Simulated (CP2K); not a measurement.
# Inner-shell spectrum of chlorooxirane, part 3 of 3

Where do the core excitations of chlorooxirane lie (Cl L₂,₃ and C K edges), and which settings decide that?

CP2K 2026.2; core excitations of chlorooxirane by linear-response TDDFT with core-valence separation.

So far. Step 8 (Another functional, C K edge): Against PBEh(45%) in aug-pc-1, the leading lines move by +3.83 eV (C2, to 288.69) and +3.89 eV (C3, to 288.02); the strength of C2's goes from 0.0594 to 0.0692. The next line of C2 over the strength cut lies 1.47 eV higher, against 1.35. Step 9 (GW2X on another functional, Cl L₂,₃ edge): The lowest line over the strength cut lies at 202.46 eV, against 199.03 eV (PBEh(45%), aug-pc-1).

## 10. GW2X on another functional, C K edge

Level of this step: core excitations by linear-response TDDFT with core-valence separation, all-electron GAPW, PBEh(60%), GW2X correction of the core level (CP2K).

Changed: functional from PBEh(45%) to PBEh(60%) and GW2X switched on. The orbitals of the earlier run with this functional and basis are copied in, so most of the SCF is skipped.

File run.inp:

```
&GLOBAL
  PROJECT mol
  RUN_TYPE ENERGY
  PRINT_LEVEL LOW
  PREFERRED_DIAG_LIBRARY SCALAPACK
&END GLOBAL
&FORCE_EVAL
  &DFT
    BASIS_SET_FILE_NAME EMSL_BASIS_SETS
    POTENTIAL_FILE_NAME POTENTIAL
    AUTO_BASIS RI_XAS MEDIUM
    CHARGE 0
    &MGRID
      CUTOFF 300
      REL_CUTOFF 50
      NGRIDS 5
    &END MGRID
    &QS
      METHOD GAPW
    &END QS
    &POISSON
      PERIODIC NONE
      PSOLVER WAVELET
    &END POISSON
    &SCF
      SCF_GUESS RESTART
      EPS_SCF 1.0E-07
      MAX_SCF 60
    &END SCF
    &XC
      &XC_FUNCTIONAL
        &HYB_GGA_XC_PBEH
          _BETA 0.60
        &END HYB_GGA_XC_PBEH
      &END XC_FUNCTIONAL
      &HF
        FRACTION 0.6
        &MEMORY
          MAX_MEMORY 4800
        &END MEMORY
      &END HF
    &END XC
    &XAS_TDP
      &DONOR_STATES
        DEFINE_EXCITED BY_INDEX
        ATOM_LIST 2 3
        STATE_TYPES 1s 1s
        N_SEARCH 8
        LOCALIZE
      &END DONOR_STATES
      TAMM_DANCOFF T
      N_EXCITED 30
      GRID C 150 200
      &KERNEL
        RI_REGION 3
        &XC_FUNCTIONAL
          &HYB_GGA_XC_PBEH
            _BETA 0.60
          &END HYB_GGA_XC_PBEH
        &END XC_FUNCTIONAL
        &EXACT_EXCHANGE
          FRACTION 0.6
        &END EXACT_EXCHANGE
      &END KERNEL
      &GW2X
      &END GW2X
    &END XAS_TDP
    &LOCALIZE
    &END LOCALIZE
  &END DFT
  &SUBSYS
    &CELL
      ABC 12 12 12
      PERIODIC NONE
    &END CELL
    &TOPOLOGY
      &CENTER_COORDINATES
      &END CENTER_COORDINATES
    &END TOPOLOGY
    &COORD
      Cl    1.821561   -1.109865   -0.145252
      C     0.638485    0.207248    0.023660
      C    -0.796316   -0.070085   -0.103005
      O    -0.160832    0.210207    1.188658
      H     1.084614    1.159944   -0.265534
      H    -1.474048    0.708684   -0.461515
      H    -1.113464   -1.106133   -0.237012
    &END COORD
    &KIND Cl
      BASIS_SET aug-pc-1
      POTENTIAL ALL
    &END KIND
    &KIND C
      BASIS_SET aug-pc-1
      POTENTIAL ALL
    &END KIND
    &KIND O
      BASIS_SET aug-pc-1
      POTENTIAL ALL
    &END KIND
    &KIND H
      BASIS_SET aug-pc-1
      POTENTIAL ALL
    &END KIND
  &END SUBSYS
&END FORCE_EVAL
```

The run is started by

```sh
OMP_NUM_THREADS=2 cp2k.psmp -i run.inp -o run.out
```

Numbers of over 12 decimals in the logs are rounded to 6 here.

The log of the run:

```text
 [... SCF ...]
 Total energy:                                              -613.105738
 [...]
  # Start of calculations for donor state of type 1s for atom   2 of kind C
    The following localized MO(s) have been associated with the donor state(s)
    based on the overlap with the components of a minimal STO basis:
                                             Spin   MO index     overlap(sum)
                                                1          3          0.99417
[...]
3                        0.009812
      Final GW2X shift for this donor MO (eV):   0.746981
    Calculations done:
    First singlet XAS excitation energy (eV):                288.764657
    Ionization potentials for XPS (GW2X):                    294.145178
  !===========================================================================!
  !     End of TDDFPT driven X-rays absorption spectroscopy calculations      !
  !===========================================================================!
 ENERGY| Total FORCE_EVAL ( QS ) energy [hartree]           -611.739902
```

Wall time 16 s (2 threads of Arm Neoverse V2, shared host); peak memory 1.3 GiB; 26 s of CPU time.

The closing ENERGY line (-611.740 Ha) differs from the SCF total energy (-613.106 Ha); it is printed after the GW2X step and isn't used here.

Against PBEh(45%) in aug-pc-1, the leading lines move by +4.08 eV (C2, to 288.94) and +4.63 eV (C3, to 288.76). The next line of C2 over the strength cut lies 1.47 eV higher, against 1.35.

| atom | GW2X shift (eV) | core ionisation energy (eV) | leading line (eV) | term value (eV) |
| --- | --- | --- | --- | --- |
| C2 | 0.25 | 295.03 | 288.94 | 6.09 |
| C3 | 0.75 | 294.15 | 288.76 | 5.39 |

## 11. Another basis, Cl L₂,₃ edge

Changed: basis from aug-pc-1 to pc-2.

File run.inp:

```
&GLOBAL
  PROJECT mol
  RUN_TYPE ENERGY
  PRINT_LEVEL LOW
  PREFERRED_DIAG_LIBRARY SCALAPACK
&END GLOBAL
&FORCE_EVAL
  &DFT
    BASIS_SET_FILE_NAME EMSL_BASIS_SETS
    POTENTIAL_FILE_NAME POTENTIAL
    AUTO_BASIS RI_XAS MEDIUM
    CHARGE 0
    &MGRID
      CUTOFF 300
      REL_CUTOFF 50
      NGRIDS 5
    &END MGRID
    &QS
      METHOD GAPW
    &END QS
    &POISSON
      PERIODIC NONE
      PSOLVER WAVELET
    &END POISSON
    &SCF
      SCF_GUESS ATOMIC
      EPS_SCF 1.0E-07
      MAX_SCF 60
    &END SCF
    &RELATIVISTIC
      METHOD ZORA
      ZORA_TYPE MP
      TRANSFORMATION ATOM
    &END RELATIVISTIC
    &XC
      &XC_FUNCTIONAL
        &HYB_GGA_XC_PBEH
          _BETA 0.45
        &END HYB_GGA_XC_PBEH
      &END XC_FUNCTIONAL
      &HF
        FRACTION 0.45
        &MEMORY
          MAX_MEMORY 4800
        &END MEMORY
      &END HF
    &END XC
    &XAS_TDP
      &DONOR_STATES
        DEFINE_EXCITED BY_INDEX
        ATOM_LIST 1
        STATE_TYPES 2p
        N_SEARCH 8
        LOCALIZE
      &END DONOR_STATES
      TAMM_DANCOFF T
      N_EXCITED 16
      EXCITATIONS RCS_SINGLET
      EXCITATIONS RCS_TRIPLET
      SOC
      GRID Cl 150 200
      &KERNEL
        RI_REGION 3
        &XC_FUNCTIONAL
          &HYB_GGA_XC_PBEH
            _BETA 0.45
          &END HYB_GGA_XC_PBEH
        &END XC_FUNCTIONAL
        &EXACT_EXCHANGE
          FRACTION 0.45
        &END EXACT_EXCHANGE
      &END KERNEL
    &END XAS_TDP
    &LOCALIZE
    &END LOCALIZE
  &END DFT
  &SUBSYS
    &CELL
      ABC 12 12 12
      PERIODIC NONE
    &END CELL
    &TOPOLOGY
      &CENTER_COORDINATES
      &END CENTER_COORDINATES
    &END TOPOLOGY
    &COORD
      Cl    1.821561   -1.109865   -0.145252
      C     0.638485    0.207248    0.023660
      C    -0.796316   -0.070085   -0.103005
      O    -0.160832    0.210207    1.188658
      H     1.084614    1.159944   -0.265534
      H    -1.474048    0.708684   -0.461515
      H    -1.113464   -1.106133   -0.237012
    &END COORD
    &KIND Cl
      BASIS_SET pc-2
      POTENTIAL ALL
    &END KIND
    &KIND C
      BASIS_SET pc-2
      POTENTIAL ALL
    &END KIND
    &KIND O
      BASIS_SET pc-2
      POTENTIAL ALL
    &END KIND
    &KIND H
      BASIS_SET pc-2
      POTENTIAL ALL
    &END KIND
  &END SUBSYS
&END FORCE_EVAL
```

The log of the run:

```text
 [... SCF ...]
 Total energy:                                              -615.278321
 [...]
  # Start of calculations for donor state of type 2p for atom   1 of kind Cl
    The following localized MO(s) have been associated with the donor state(s)
    based on the overlap with the components of a minimal STO basis:
                                             Spin   MO index     overlap(sum)
                                                1          6          1.58947
[...]
1         8      1.000
    Calculations done:
    First singlet XAS excitation energy (eV):                199.788276
    First triplet XAS excitation energy (eV):                199.498363
    First SOC XAS excitation energy (eV):                    198.982553
  !===========================================================================!
  !     End of TDDFPT driven X-rays absorption spectroscopy calculations      !
  !===========================================================================!
 ENERGY| Total FORCE_EVAL ( QS ) energy [hartree]           -615.278321
```

Wall time 46 s (2 threads); peak memory 1.5 GiB.

The lowest line over the strength cut lies at 199.16 eV, against 199.03 eV (PBEh(45%), aug-pc-1).

| atom | energy (eV) | states | strength, one atom |
| --- | --- | --- | --- |
| Cl1 (bonded to C) | 199.16 | 2 | 0.0107 |
|  | 199.52 | 1 | 0.0004 |
|  | 200.68 | 2 | 0.0075 |
|  | 201.08 | 1 | 0.0006 |

## 12. The Cl L₂,₃ edge level by level

| level | exact exchange (%) | Cl1 (eV) |
| --- | --- | --- |
| PBEh(45%) | 45 | 199.0 |
| BHandHLYP | 50 | 200.3 |
| PBEh(45%) + GW2X | 45 | 202.8 |
| BHandHLYP + GW2X | 50 | 202.5 |

First maxima of the broadened partial spectra.

## 13. The C K edge level by level

| level | exact exchange (%) | C2 (eV) | C3 (eV) |
| --- | --- | --- | --- |
| PBEh(45%) | 45 | 284.86 | 284.13 |
| PBEh(60%) | 60 | 288.69 | 288.02 |
| PBEh(45%) + GW2X | 45 | 290.48 | 290.25 |
| PBEh(60%) + GW2X | 60 | 288.94 | 288.76 |

Leading lines.

## 14. Outcome

```yaml
c_1s_ionisation_energy_pbeh_45_gw2x: C2 294.81 and C3 293.95 eV
cl_l_edge_leading_lines_pbeh_45_gw2x: Cl1 202.80 eV
c_k_edge_leading_lines_pbeh_45_gw2x: C2 290.48 eV and C3 290.25 eV
```

What this shows: With GW2X the ionisation energy of C2 follows the functional less (294.81 and 295.03 eV) than the term value does (4.33 and 6.09 eV). At the C K edge the leading line of C2 moves from 284.9 eV (PBEh(45%)) to 288.7 eV (PBEh(60%)); with GW2X it lies at 290.5 eV (PBEh(45%)) and 288.9 eV (PBEh(60%)). At PBEh(45%) + GW2X the leading lines run from C3 (bonded to C, O and 2 H) to C2 (bonded to C, Cl, O and H) over 0.23 eV. Lines are vertical, at one geometry, with no vibrational structure. GW2X ionisation energies and lines can be off by 1 to 2 eV either way, and a good line position may hide errors that cancel. Rydberg lines, and the discretised continuum above threshold, depend on the basis and the box.

[Banner, clock and machine lines of the logs are left out without a mark of their own.]

[Logs are printed without paths, hosts, clocks, repeated set-up lines and the standing remarks that a program may print on its own settings, such as how far it seeks lower states.]

[Hosts, paths, dates, database ids (printed as entryN), source tags and the programs' standing remarks are cut or masked in the printed files.]
